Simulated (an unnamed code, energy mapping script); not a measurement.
## Spin model of VN in the zinc-blende structure from collinear orders

How strongly do the moments of VN in the zinc-blende structure couple under PBEsol? The plan is to run several orders and fit a Heisenberg model.

Calculated with the unnamed code; PBEsol; plane waves, collinear spin, no spin–orbit coupling.

In doubt: warnings of the run leave room for a lower electronic state (step 7), so energies may not be the lowest and differences between runs may mislead.

**1. The starting structure**

Symmetry: F-43m, No. 216, cubic system. The conventional cell has a = 4.593 Å, b = 4.593 Å, c = 4.593 Å, α = 90.00°, β = 90.00°, γ = 90.00°. V has 4 N at 1.99 Å nearest. Nearest to N lie 4 V at 1.99 Å. zincblende prototype, lattice guessed from radii. Farther neighbours and most contacts between anions are not listed.

As a file:

```cif
data_structure
_symmetry_space_group_name_H-M 'P 1'
_symmetry_Int_Tables_number 1
_cell_length_a 3.2478
_cell_length_b 3.2478
_cell_length_c 3.2478
_cell_angle_alpha 60.000
_cell_angle_beta 60.000
_cell_angle_gamma 60.000
_cell_volume 24.22
loop_
_atom_site_label
_atom_site_type_symbol
_atom_site_fract_x
_atom_site_fract_y
_atom_site_fract_z
_atom_site_occupancy
V1 V 0.00000 0.00000 0.00000 1
N2 N 0.25000 0.25000 0.25000 1
```

This cell was built for the study (zincblende prototype, lattice guessed from radii), not taken from an experiment; the compound need not form in this structure.

The cell was relaxed beforehand in the unnamed code under PBE with U = 3.2 eV on V d, ortho-atomic projectors, from parallel moments.

A plain semilocal functional is the cheapest rung. It tends to spread open shells too far.

**2. Order 1: parallel, cell A of 4 atoms**

The parallel order is the zero of energy for this cell and mesh.

Input file input.yaml:

```yaml
crystal:
  lattice:
    - [0.0, -2.296510482, -2.296510482]
    - [-2.296510482, 0.0, -2.296510482]
    - [2.296510482, 2.296510482, -4.593020964]
  atoms:
    - { symbol: V, position: [0.5, 0.5, 0.5], spin: 2.0 }
    - { symbol: V, position: [0.0, 0.0, 0.0], spin: 2.0 }
    - { symbol: "N", position: [0.125, 0.125, 0.625] }
    - { symbol: "N", position: [0.625, 0.625, 0.125] }
magnetization:
  spin_polarized: true
kpoints:
  mp_grid: { grid: [9, 9, 9] }
hamiltonian:
  xc: pbesol
scf:
  occupations: { method: fermi_dirac, width: 0.05 }
output:
  eigenvalues: true
```

Launch:

```
> dft run input.yaml --threads 4 --pin off --max-ram 8192MiB --backend cpu --events-out ev --progress --plain --runs-dir out
```

Numbers of over 12 decimals in the logs are rounded to 6 here.

The program printed:

```text
Engine: dft, aarch64-unknown-linux-gnu
Pseudopotentials: kind: paw
Pseudopotential: V, paw, valence charge 13, recommended cutoff 420 eV (normal), V.paw
Pseudopotential: N, paw, valence charge 5, recommended cutoff 420 eV (normal), N.paw
Functional definition: PBEsol
  exchange = pbesol_x
  correlation = pbesol_c
Crystal: 4 atoms, lattice volume = 48.447 Å³
Basis set: ecut = 420 eV, 935 PW (Γ)
Bands: 24, of which v1, the nominal top of the filled ones, is band 18 counted from 1 (17 counted from 0)
Symmetry: 12 space group operations
Space group: F-43m (ITA 216), of the structure as read, at distance tolerance 3.6e-5 Å
Magnetic group: BNS 216.74 (UNI 1576), of the structure as read, at distance tolerance 3.6e-5 Å
k-points: 85 of 729 (time reversal used)
Non-local potential: V, projectors of the file, l = 0: 3, l = 1: 2, l = 2: 3, l = 3: 1
Non-local potential: N, projectors of the file, l = 0: 2, l = 1: 2, l = 2: 1
PAW form: soft (Blöchl's): semilocal exchange-correlation on the pseudo side does not see the compensation charge
PAW frozen core: V, regenerated for the run's functional, and the local potential with it (the file was generated under x = pbe(κ = 0.804, μ = 0.219515), c = pbe(β = 0.066725))
PAW frozen core: N, regenerated for the run's functional, and the local potential with it (the file was generated under x = pbe(κ = 0.804, μ = 0.219515), c = pbe(β = 0.066725))
PAW one-centre angular grid: V, 590 points (default); XC on 64 Gauss nodes
PAW one-centre angular grid: N, 110 points (default); XC on 64 Gauss nodes
Initial density: superposition of atomic densities (chi_scale 0.1, normalization cell, long waves kept (reshape's long-wave potential 0.00 eV rms))
Starting moments: Σ|m| = 4 μB on 2 of 4 sites
Initial wavefunctions: pseudopotential atomic-orbital guess
Functional: x = pbesol(κ = 0.804, μ = 0.123457), c = pbesol(β = 0.046)
SCF iter   1: F=—  HF=-6531.765309 eV  |F-HF|=—  |Δ(HF+E_count)|=         —  Δρ=7.01e-2 (↑7.01e-2 ↓5.41e-2)  dr2=2.77e0  dr2_m=1.24e0  M=1.853 μB ∫|m|=2.153 μB  β_m=0.30  ethr=3.10e-3  ⟨swp⟩=3.4  Hψ=14158  notcnv=0
Mixer restart at iter 1: flushing history
preconditioner: auto → Kerker (q_TF=auto, 2.597 Å⁻¹)  [metal: Δε(μ)=0.015 eV  Ē_g=8.254 eV  σ=0.050 eV  W_gap=0.07  n_scr=16 (ndim 8)  ℏωp=23.9 eV  f_vac=0.000  D(μ)=4.29/eV (n_scr^D=48)]
spin=Collinear: Kerker preconditioning applied to the charge; magnetization (m = ρ↑ − ρ↓) channel mixes plain (no charge-response kernel on spin).
SCF iter   2: F=—  HF=-6530.559912 eV  |F-HF|=—  |Δ(HF+E_count)|=    1.21e0  Δρ=3.96e-2 (↑3.73e-2 ↓3.96e-2)  dr2=6.79e-1  dr2_m=5.11e-1  M=1.938 μB ∫|m|=2.258 μB  β_m=0.47  ethr=3.10e-3  ⟨swp⟩=2.0  Hψ=6471  notcnv=0  defer=2
SCF iter   3: F=—  HF=-6530.728751 eV  |F-HF|=—  |Δ(HF+E_count)|=   1.69e-1  Δρ=1.61e-2 (↑1.15e-2 ↓1.61e-2)  dr2=1.55e-1  dr2_m=4.56e-2  M=2.012 μB ∫|m|=2.329 μB  β_m=0.67  ethr=1.88e-3  ⟨swp⟩=2.2  Hψ=6254  notcnv=0  defer=2
SCF iter   4: F=—  HF=-6530.858910 eV  |F-HF|=—  |Δ(HF+E_count)|=         —  Δρ=3.51e-3 (↑3.51e-3 ↓2.72e-3)  dr2=1.65e-2  dr2_m=1.41e-3  M=2.073 μB ∫|m|=2.379 μB  β_m=0.67  ethr=4.30e-4  ⟨swp⟩=2.0  Hψ=6432  notcnv=0  defer=6
Mixer restart at iter 4: flushing history
SCF iter   5: F=—  HF=-6530.858299 eV  |F-HF|=—  |Δ(HF+E_count)|=   6.11e-4  Δρ=1.66e-3 (↑1.66e-3 ↓1.50e-3)  dr2=5.35e-3  dr2_m=8.66e-5  M=2.067 μB ∫|m|=2.375 μB  β_m=0.83  ethr=4.58e-5  ⟨swp⟩=2.0  Hψ=5680  notcnv=0  defer=6
SCF iter   6: F=—  HF=-6530.858994 eV  |F-HF|=—  |Δ(HF+E_count)|=   6.95e-4  Δρ=6.30e-4 (↑6.30e-4 ↓4.52e-4)  dr2=2.29e-4  dr2_m=7.87e-5  M=2.053 μB ∫|m|=2.362 μB  β_m=0.92  ethr=1.49e-5  ⟨swp⟩=2.5  Hψ=6570  notcnv=0  defer=6
SCF iter   7: F=—  HF=-6530.859053 eV  |F-HF|=—  |Δ(HF+E_count)|=   5.90e-5  Δρ=1.87e-4 (↑1.50e-4 ↓1.87e-4)  dr2=4.66e-5  dr2_m=3.63e-7  M=2.046 μB ∫|m|=2.354 μB  β_m=0.83  ethr=6.35e-7  ⟨swp⟩=2.1  Hψ=5918  notcnv=0  defer=6
SCF iter   8: F=—  HF=-6530.859091 eV  |F-HF|=—  |Δ(HF+E_count)|=   3.80e-5  Δρ=5.08e-5 (↑4.12e-5 ↓5.08e-5)  dr2=2.58e-6  dr2_m=5.01e-7  M=2.046 μB ∫|m|=2.353 μB  β_m=0.92  ethr=1.29e-7  ⟨swp⟩=2.0  Hψ=5842  notcnv=0  defer=6
SCF iter   9: F=—  HF=-6530.859092 eV  |F-HF|=—  |Δ(HF+E_count)|=   8.62e-7  Δρ=2.76e-5 (↑2.76e-5 ↓1.45e-5)  dr2=7.63e-7  dr2_m=5.15e-8  M=2.046 μB ∫|m|=2.352 μB  β_m=0.91  ethr=7.17e-9  ⟨swp⟩=2.4  Hψ=6388  notcnv=0  defer=6
SCF iter  10: F=—  HF=-6530.859092 eV  |F-HF|=—  |Δ(HF+E_count)|=   2.68e-7  Δρ=2.19e-5 (↑2.19e-5 ↓8.86e-6)  dr2=3.78e-7  dr2_m=3.00e-8  M=2.045 μB ∫|m|=2.352 μB  β_m=0.96  ethr=2.12e-9  ⟨swp⟩=2.0  Hψ=6899  notcnv=0  defer=6
SCF iter  11: F=—  HF=-6530.859092 eV  |F-HF|=—  |Δ(HF+E_count)|=   1.39e-7  Δρ=6.96e-6 (↑6.96e-6 ↓3.76e-6)  dr2=3.64e-8  dr2_m=4.56e-9  M=2.045 μB ∫|m|=2.352 μB  β_m=0.98  ethr=1.05e-9  ⟨swp⟩=2.0  Hψ=5408  notcnv=0  defer=6
SCF iter  12: F=-6530.859092 eV  HF=-6530.859092 eV  |F-HF|=6.89e-10  |Δ(HF+E_count)|=   2.18e-8  Δρ=1.03e-6 (↑8.66e-7 ↓1.03e-6)  dr2=1.51e-9  dr2_m=6.02e-12  M=2.045 μB ∫|m|=2.352 μB  ethr=1.01e-10  ⟨swp⟩=1.1  Hψ=10769  notcnv=0
SCF 1 converged in 12 iterations: F = -6530.859092 eV  dr2 = 1.51e-9
  greatest PAW one-centre occupation: 1.000 electrons in one spin orbital (limit 2), on the V atom at site 1 (counted from 0), in its partial waves of l = 0
the search or the solves at the SCF's close seem to have found levels that the self-consistency loop had missed (the run counts 1). By its estimate they hold under 1e-12 electrons; where the run keeps them, the occupations were computed again with them
SCF converged after 12 iterations
Magnetization: 2.0454 μB (19.0227 up, 16.9773 down)
Absolute magnetization: 2.3517 μB (∫|ρ↑−ρ↓|, with the PAW one-centre terms)
Spin contamination: 0.0273 ħ² per cell (⟨S²⟩ above its minimum at these occupations)
Per-site moments (μB) at R_I (Å): [(0.823766, 0.820395), (0.823766, 0.820395), (-0.071965, 0.820395), (-0.071965, 0.820395)]
Free energy (F): -6530.859092 eV
Harris-Foulkes:  -6530.859092 eV  (|F-HF|=6.89e-10)
Internal energy: -6530.815365 eV  (E = F + TS)
E sigma→0 (E₀):  -6530.837228 eV
Entropy (-TS):   -0.043727 eV (-10.932 meV/atom)
Fermi energy:    11.889844 eV
--- Per-component energies (eV) ---
  E_band       = -408.605578
  E_kinetic    = 921.852898
  E_local      = -2673.318541  (includes V_loc(G=0)·N_el)
  E_nonlocal   = 1.797496
  E_hartree    = 1123.631787
  E_xc         = -373.912739
  E_vxc        = -476.319676  (∫ρ·V_xc dr)
  E_paw        = -2415.812787  (= ΣΔE_a)
  E_vpaw       = -429.882861  (= ΣTr[D̂ρ^β])
  E_aug_tail   = 0.000766  (compensation charges beyond the density's cutoff)
  E_ewald      = -3115.409802
  E_core_change = 0.355556  (= ΣΔE_core)
  E_smearing   = -0.043727  (= −TS)
  E_closure    = 0.000000  (closes the sum)
  Σ components = -6530.859092   (vs F -6530.859092, Δ=0.00e0)
--- Band table (eV; the first three rows and the last of 170) ---
  k-point 0 ↑: bands = [... 14 lower, 7.4204, 7.4204, 11.5861, 11.5861, 11.9615, 11.9615, 12.3807, 13.7893, ... 2 higher]
  k-point 1 ↑: bands = [... 14 lower, 7.4127, 7.4127, 11.5730, 11.5730, 11.9108, 11.9108, 12.5043, 13.9202, ... 2 higher]
  k-point 2 ↑: bands = [... 14 lower, 7.3878, 7.3878, 11.5414, 11.5414, 11.7886, 11.7886, 12.8481, 14.2586, ... 2 higher]
  k-point 84 ↓: bands = [... 14 lower, 8.1379, 8.1910, 11.3149, 11.3443, 12.6907, 12.7361, 13.5067, 13.5665, ... 2 higher]
```

Elapsed: 6.1 s, on 4 threads of Arm Neoverse V2, shared host; peak memory 0.5 GiB.

Spin moment in the sphere by atom:

```csv
atom,spin moment in the sphere (μB)
V1,0.824
V2,0.824
N3,-0.072
N4,-0.072
```

The run ends ferromagnetic.

**3. Run 2 (compensated +−; cell A, 4 atoms)**

This order reverses 6 of the 12 neighbours at 3.25 Å, 6 of the 6 neighbours at 4.59 Å and 12 of the 24 neighbours at 5.62 Å, counted for an average magnetic atom.

Edit input.yaml of step 2 so:

```diff
@@ -7,3 +7,3 @@
     - { symbol: V, position: [0.5, 0.5, 0.5], spin: 2.0 }
-    - { symbol: V, position: [0.0, 0.0, 0.0], spin: 2.0 }
+    - { symbol: V, position: [0.0, 0.0, 0.0], spin: -2.0 }
     - { symbol: "N", position: [0.125, 0.125, 0.625] }
```

The program printed:

```text
[...]
Crystal: 4 atoms, lattice volume = 48.447 Å³
Basis set: ecut = 420 eV, 935 PW (Γ)
Bands: 24, of which v1, the nominal top of the filled ones, is band 18 counted from 1 (17 counted from 0)
Symmetry: 6 space group operations
[...]
k-points: 85 of 729 (time reversal used)
[...]
Starting moments: Σ|m| = 4 μB on 2 of 4 sites
Starting magnetic order: antiferromagnet; a translation exchanges its spin sublattices: spin-degenerate at every k-point
[...]
SCF iter   1: F=—  HF=-6531.974193 eV  |F-HF|=—  |Δ(HF+E_count)|=         —  Δρ=6.89e-2 (↑6.89e-2 ↓6.89e-2)  dr2=3.02e0  dr2_m=1.56e0  M=0.000 μB ∫|m|=1.845 μB  β_m=0.30  ethr=3.10e-3  ⟨swp⟩=3.4  Hψ=7252  notcnv=0
[...]
SCF iter  11: F=-6530.862190 eV  HF=-6530.862190 eV  |F-HF|=1.32e-9  |Δ(HF+E_count)|=   2.18e-9  Δρ=1.26e-6 (↑1.26e-6 ↓1.26e-6)  dr2=1.97e-9  dr2_m=2.66e-10  M=0.000 μB ∫|m|=1.877 μB  ethr=6.29e-11  ⟨swp⟩=1.0  Hψ=5067  notcnv=0
SCF 1 converged in 11 iterations: F = -6530.862190 eV  dr2 = 1.97e-9
[...]
SCF converged after 11 iterations
Magnetization: 0.0000 μB (18.0000 up, 18.0000 down)
Absolute magnetization: 1.8770 μB (∫|ρ↑−ρ↓|, with the PAW one-centre terms)
[...]
Per-site moments (μB) at R_I (Å): [(0.663784, 0.820395), (-0.663784, 0.820395), (-0.038385, 0.820395), (0.038385, 0.820395)]
Free energy (F): -6530.862190 eV
[...]
Internal energy: -6530.832703 eV  (E = F + TS)
E sigma→0 (E₀):  -6530.847447 eV
Entropy (-TS):   -0.029487 eV (-7.372 meV/atom)
Fermi energy:    11.892570 eV
[...]
--- Band table (eV; the first three rows and the last of 170) ---
  k-point 0 ↑: bands = [... 14 lower, 7.5290, 7.5290, 11.7974, 11.7974, 12.6399, 12.8503, 12.8503, 13.8753, ... 2 higher]
  k-point 1 ↑: bands = [... 14 lower, 7.5210, 7.5210, 11.7722, 11.7722, 12.7584, 12.8052, 12.8052, 14.0084, ... 2 higher]
  k-point 2 ↑: bands = [... 14 lower, 7.4961, 7.4961, 11.7089, 11.7089, 12.7025, 12.7025, 13.0884, 14.3568, ... 2 higher]
  k-point 84 ↓: bands = [... 14 lower, 8.0267, 8.1168, 10.8202, 11.1484, 11.9022, 12.4079, 12.6660, 13.3909, ... 2 higher]
```

It took 3.1 s on 4 threads; peak memory 0.49 GiB; 11 s of CPU time.

Spin moment in the sphere by atom:

```csv
atom,spin moment in the sphere (μB)
V1,0.664
V2,-0.664
N3,-0.038
N4,0.038
```

The run ends antiferromagnetic, 5.11 meV a magnetic atom below the parallel order of its cell (energies taken at zero occupation width, not the printed F).

**4. Order 3: parallel, cell B of 4 atoms**

The parallel order again, as the reference for this cell.

This run holds the same structure in another cell (c 5.625 → 4.593 Å, α 73.2 → 90.0°, β 73.2 → 90.0°, γ 60.0 → 90.0°).

input.yaml, the sections that differ from step 3:

```yaml
crystal:
  lattice:
    - [0.0, -2.296510482, -2.296510482]
    - [0.0, 2.296510482, -2.296510482]
    - [4.593020964, 0.0, 0.0]
  atoms:
    - { symbol: V, position: [0.5, 0.5, 0.5], spin: 2.0 }
    - { symbol: V, position: [0.0, 0.0, 0.0], spin: 2.0 }
    - { symbol: "N", position: [0.0, 0.5, 0.75] }
    - { symbol: "N", position: [0.5, 0.0, 0.25] }
kpoints:
  mp_grid: { grid: [8, 8, 6] }
# magnetization, hamiltonian, scf, output: as in step 3
```

The program printed:

```text
[...]
Crystal: 4 atoms, lattice volume = 48.447 Å³
Basis set: ecut = 420 eV, 927 PW (Γ)
Bands: 24, of which v1, the nominal top of the filled ones, is band 18 counted from 1 (17 counted from 0)
Symmetry: 16 space group operations
[...]
k-points: 60 of 384 (time reversal used)
[...]
Starting moments: Σ|m| = 4 μB on 2 of 4 sites
[...]
k-point 0 ↑: bands = [... 14 lower, 8.4201, 8.4201, 10.4609, 11.5834, 11.5852, 12.2449, 12.8846, 13.2847, ... 2 higher]
  k-point 1 ↑: bands = [... 14 lower, 8.2685, 8.2685, 10.4205, 11.4635, 11.6253, 12.1980, 13.3003, 13.5453, ... 2 higher]
  k-point 2 ↑: bands = [... 14 lower, 7.9175, 7.9175, 10.4849, 11.1457, 11.7415, 12.0719, 14.1917, 14.1917, ... 2 higher]
  k-point 59 ↓: bands = [... 14 lower, 8.4894, 8.4894, 10.8379, 10.8379, 12.4626, 12.4626, 13.6662, 13.6662, ... 2 higher]
[key lines of the parts left out:]
SCF converged after 13 iterations
Magnetization: 2.0577 μB (19.0288 up, 16.9712 down)
Free energy (F): -6530.857827 eV
Fermi energy:    11.895980 eV
```

The job ended after 4.7 s (4 threads; peak memory 0.45 GiB).

The run ends ferromagnetic. For each magnetic atom its energy differs from the parallel run of the first cell by 0.84 meV, an error that one common reference would have brought in.

**5. Run 4 (compensated +−; cell B, 4 atoms)**

This order reverses 8 of the 12 neighbours at 3.25 Å, 0 of the 6 neighbours at 4.59 Å and 16 of the 24 neighbours at 5.62 Å, counted for an average magnetic atom.

Edit input.yaml of step 4 so:

```diff
@@ -7,3 +7,3 @@
     - { symbol: V, position: [0.5, 0.5, 0.5], spin: 2.0 }
-    - { symbol: V, position: [0.0, 0.0, 0.0], spin: 2.0 }
+    - { symbol: V, position: [0.0, 0.0, 0.0], spin: -2.0 }
     - { symbol: "N", position: [0.0, 0.5, 0.75] }
```

The program printed:

```text
[...]
Crystal: 4 atoms, lattice volume = 48.447 Å³
Basis set: ecut = 420 eV, 927 PW (Γ)
Bands: 24, of which v1, the nominal top of the filled ones, is band 18 counted from 1 (17 counted from 0)
Symmetry: 8 space group operations
[...]
k-points: 60 of 384 (time reversal used)
[...]
Starting moments: Σ|m| = 4 μB on 2 of 4 sites
[...]
k-point 0 ↑: bands = [... 14 lower, 8.4928, 8.4928, 10.9773, 12.8367, 12.8385, 13.5732, 13.8200, 13.9618, ... 2 higher]
  k-point 1 ↑: bands = [... 14 lower, 8.3625, 8.3625, 11.0409, 12.6782, 12.8847, 13.5207, 14.1512, 14.1971, ... 2 higher]
  k-point 2 ↑: bands = [... 14 lower, 8.0531, 8.0531, 11.2909, 12.2614, 13.0130, 13.3799, 14.7896, 14.7896, ... 2 higher]
  k-point 59 ↓: bands = [... 14 lower, 8.4415, 8.4415, 10.2971, 10.2971, 11.6300, 11.6300, 12.4542, 12.4542, ... 2 higher]
[key lines of the parts left out:]
SCF converged after 2 iterations
Magnetization: -2.0576 μB (16.9712 up, 19.0288 down)
Free energy (F): -6530.857827 eV
Fermi energy:    11.895966 eV
```

It took 22 s on 4 threads; peak memory 0.67 GiB.

The run ends ferromagnetic, not as typed: a moment turned or collapsed in the SCF or in the program's search for a lower state.

**6. Order 5: parallel, cell C of 6 atoms**

The parallel order again, as the reference for this cell.

Input file input.yaml:

```yaml
crystal:
  lattice:
    - [0.0, 2.296510482, 2.296510482]
    - [0.0, 2.296510482, -2.296510482]
    - [-6.889531446, -2.296510482, 0.0]
  atoms:
    - { symbol: V, position: [0.0, 0.0, 0.0], spin: 2.0 }
    - { symbol: V, position: [0.333333333, 0.333333333, 0.666666667], spin: 2.0 }
    - { symbol: V, position: [0.666666667, 0.666666667, 0.333333333], spin: 2.0 }
    - { symbol: "N", position: [0.416666667, 0.916666667, 0.833333333] }
    - { symbol: "N", position: [0.75, 0.25, 0.5] }
    - { symbol: "N", position: [0.083333333, 0.583333333, 0.166666667] }
magnetization:
  spin_polarized: true
kpoints:
  mp_grid: { grid: [8, 8, 8] }
hamiltonian:
  xc: pbesol
scf:
  occupations: { method: fermi_dirac, width: 0.05 }
output:
  eigenvalues: true
```

The program printed:

```text
[...]
Crystal: 6 atoms, lattice volume = 72.670 Å³
Basis set: ecut = 420 eV, 1403 PW (Γ)
Bands: 36, of which v1, the nominal top of the filled ones, is band 27 counted from 1 (26 counted from 0)
Symmetry: 24 space group operations
[...]
k-points: 59 of 512 (time reversal used)
[...]
Starting moments: Σ|m| = 6 μB on 3 of 6 sites
[...]
k-point 0 ↑: bands = [... 23 lower, 7.9164, 10.4886, 10.4886, 11.5846, 11.5888, 12.0731, 12.0731, 13.7928, ... 5 higher]
  k-point 1 ↑: bands = [... 23 lower, 8.1052, 10.4294, 10.6047, 11.5576, 11.5952, 11.9916, 12.1440, 13.7292, ... 5 higher]
  k-point 2 ↑: bands = [... 23 lower, 8.2672, 10.4242, 10.7667, 11.4671, 11.6265, 11.9054, 12.1991, 13.3022, ... 5 higher]
  k-point 58 ↓: bands = [... 23 lower, 8.4895, 10.8285, 10.9315, 10.9315, 12.4496, 13.1110, 13.1110, 13.6299, ... 5 higher]
[key lines of the parts left out:]
SCF converged after 12 iterations
Magnetization: 3.0305 μB (28.5152 up, 25.4848 down)
Free energy (F): -9796.287221 eV
Fermi energy:    11.892946 eV
```

Run time: 7.9 s. Hardware: 4 threads; peak memory 0.49 GiB; 30 s of CPU time.

The run ends ferromagnetic. For each magnetic atom its energy differs from the parallel run of the first cell by 0.50 meV, an error that one common reference would have brought in.

**7. Uncompensated ++− start in cell C (6 atoms)**

This order reverses 5.33 of the 12 neighbours at 3.25 Å, 1.33 of the 6 neighbours at 4.59 Å and 16 of the 24 neighbours at 5.62 Å, counted for an average magnetic atom.

Edit input.yaml of step 6 so:

```diff
@@ -8,3 +8,3 @@
     - { symbol: V, position: [0.333333333, 0.333333333, 0.666666667], spin: 2.0 }
-    - { symbol: V, position: [0.666666667, 0.666666667, 0.333333333], spin: 2.0 }
+    - { symbol: V, position: [0.666666667, 0.666666667, 0.333333333], spin: -2.0 }
     - { symbol: "N", position: [0.416666667, 0.916666667, 0.833333333] }
```

The program printed:

```text
[...]
Crystal: 6 atoms, lattice volume = 72.670 Å³
Basis set: ecut = 420 eV, 1403 PW (Γ)
Bands: 36, of which v1, the nominal top of the filled ones, is band 27 counted from 1 (26 counted from 0)
Symmetry: 8 space group operations
[...]
k-points: 59 of 512 (time reversal used)
[...]
Starting moments: Σ|m| = 6 μB on 3 of 6 sites
[...]
k-point 0 ↑: bands = [... 23 lower, 7.9848, 10.6463, 10.6858, 11.7289, 11.9429, 12.1004, 13.0469, 13.8467, ... 5 higher]
  k-point 1 ↑: bands = [... 23 lower, 8.1317, 10.5931, 10.7907, 11.7340, 11.9097, 12.0925, 13.0497, 13.9143, ... 5 higher]
  k-point 2 ↑: bands = [... 23 lower, 8.2857, 10.5741, 10.9496, 11.7474, 11.8160, 12.0726, 13.0565, 13.5475, ... 5 higher]
  k-point 58 ↓: bands = [... 23 lower, 8.4584, 10.5754, 10.6417, 10.8498, 12.1031, 12.5326, 12.5421, 13.0529, ... 5 higher]
[key lines of the parts left out:]
SCF converged after 17 iterations
Magnetization: 1.0936 μB (27.5468 up, 26.4532 down)
Free energy (F): -9796.243251 eV
Fermi energy:    11.914227 eV
```

Run time: 41 s. Hardware: 4 threads; peak memory 1 GiB; 2.7 min of CPU time.

The run ends ferrimagnetic, 14.94 meV a magnetic atom above the parallel order of its cell (energies taken at zero occupation width, not the printed F).

[end of part 1 of 2]

[Logs and program files are shortened in this print: banners, set-up blocks, solver, clock and traceback lines can be left out without a mark of their own.]

[Logs are printed without paths, hosts, clocks, repeated set-up lines and the standing remarks that a program may print on its own settings, such as how far it seeks lower states.]

[Hosts, paths, dates, database ids (printed as entryN), source tags and the programs' standing remarks are cut or masked in the printed files.]

[Where a cell is said to come from a database of computed structures, the database is the Materials Project.]
